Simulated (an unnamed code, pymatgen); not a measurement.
**What cell gives these lines?**

Radiation: neutrons of λ = 2.0775 Å. One phase. Its formula is LuSc3.

Calculated pattern (pymatgen): kinematic powder neutron diffraction, constant wavelength, bound coherent scattering lengths of natural elements, Lorentz factor 1/(sin² θ cos θ), nuclear scattering alone, isotropic B of 0.74 Å² (Lu) and 0.91 Å² (Sc). Listed are lines of intensity 0.1 or more between 10° and 120°.

| 2θ (°) | I |
| --- | --- |
| 25.617 | 2.9 |
| 36.543 | 2.9 |
| 45.161 | 100.0 |
| 52.639 | 56.8 |
| 59.433 | 2.4 |
| 65.780 | 2.0 |
| 77.663 | 60.3 |
| 83.375 | 1.7 |
| 89.022 | 1.3 |
| 94.658 | 94.9 |
| 100.341 | 30.1 |
| 106.129 | 1.1 |
| 112.092 | 2.1 |

Find the lattice, the cell and the symmetry.

Take 1/d² = (2 sin θ/λ)² for each line. The values are whole multiples N of one number, 0.045548 Å⁻², so the metric is cubic with N = h² + k² + l².

| 2θ (°) | 1/d² (Å⁻²) | N | hkl | a = d√N (Å) |
| --- | --- | --- | --- | --- |
| 25.617 | 0.04555 | 1 | 100 | 4.6855 |
| 36.543 | 0.09110 | 2 | 110 | 4.6855 |
| 45.161 | 0.13665 | 3 | 111 | 4.6856 |
| 52.639 | 0.18219 | 4 | 200 | 4.6856 |
| 59.433 | 0.22774 | 5 | 210 | 4.6856 |
| 65.780 | 0.27329 | 6 | 211 | 4.6856 |
| 77.663 | 0.36438 | 8 | 220 | 4.6856 |
| 83.375 | 0.40993 | 9 | 221, 300 | 4.6856 |
| 89.022 | 0.45548 | 10 | 310 | 4.6856 |
| 94.658 | 0.50102 | 11 | 311 | 4.6856 |
| 100.341 | 0.54657 | 12 | 222 | 4.6856 |
| 106.129 | 0.59212 | 13 | 320 | 4.6856 |
| 112.092 | 0.63767 | 14 | 321 | 4.6856 |

Cell: a = 4.6856 Å; volume 102.9 Å³.

In the true structure no condition holds for general hkl: the lattice is primitive. The space group sets no further condition on zones or rows. Absences alone leave P23, Pm-3, P432, P-43m and Pm-3m; intensities must choose among them.

In the model, 1 formula unit of LuSc3 fills the cell, 25.7 Å³ a site, density 5.00 g/cm³.

The pattern was computed from this structure, LuSc₃, Pm-3m (no. 221):

| site | atom | x | y | z |
| --- | --- | --- | --- | --- |
| 1a | Lu | 0 | 0 | 0 |
| 3c | Sc | 1/2 | 0 | 1/2 |

A made-up structure: cell and coordinates come from a PBE relaxation of a made-up starting structure.

Measured cost of the runs behind these results (LuSc3), all on 4 threads of Arm Neoverse V2, shared host:

| program | run | level | atoms | k-mesh | cutoff | wall time |
| --- | --- | --- | --- | --- | --- | --- |
| pymatgen | neutron powder pattern | – | – | – | – | 1.2 s |
| unnamed code | cell relaxation | PBE | 4 | 6×6×6 | 420 eV | 5.1 s |

[A formula made up here can match a known compound.]
